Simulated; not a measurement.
Records of electronic-structure calculations.

### Honeycomb AsSb monolayer in a perpendicular field

The cell holds 2 atoms: 1 Sb and 1 As. Its edges and angles: a = 3.823 Å, b = 3.823 Å, c = 19.520 Å, α = 90.0°, β = 90.0°, γ = 120.0°. Vacuum lies along c.

```yaml
method: plane-wave DFT, PBE-D3(BJ), built-in PAW (and 4 further levels or steps)
program: unnamed code
settings_of_one_run: cutoff 420 eV, 12×12×1 k-mesh, smearing width 0.02585 eV, 1 layers, stack honeycomb AsSb monolayer, PAW set soft 2
cost: 12 runs, 4.1 min in all on 2 threads of Arm Neoverse V1, shared host (the runs of this entry)
notes: The program’s warnings: xc potential rough in thin density. Semilocal functionals give gaps that are too small, and excitons are not included. The field series itself is without spin-orbit coupling.
gap_without_field: 1.40 eV
ionisation_energy_upper_face: 5.21 eV
electron_affinity_upper_face: 3.81 eV
step_between_the_vacuum_levels: 0.348 eV
equivalent_conductor_thickness_atoms_held: 4.28 Å
equivalent_conductor_thickness_atoms_relaxed: 4.28 Å
largest_split_over_2k_that_stays_linear_in_k_at_0_v_a: 0.267 eV Å
largest_split_over_2k_that_stays_linear_in_k_at_0p2_v_a: 0.221 eV Å
```

The induced dipole equals that of a perfect conductor 4.28 Å thick, while the outer atoms lie 1.52 Å apart; an out-of-plane ε follows only once a thickness t is chosen, by 1 − 1/ε = 4.28 Å / t. The two faces differ: the vacuum level above lies 0.35 eV higher than the one below.

[Logs are printed without paths, hosts, clocks, repeated set-up lines and the standing remarks that a program may print on its own settings, such as how far it seeks lower states.]

[Hosts, paths, dates, database ids (printed as entryN), source tags and the programs' standing remarks are cut or masked in the printed files.]

[Maps of the electrostatic potential energy from the program leave out the sawtooth potential of an applied field or a dipole correction, so their vacuum need not be flat; planar profiles and work functions include it.]
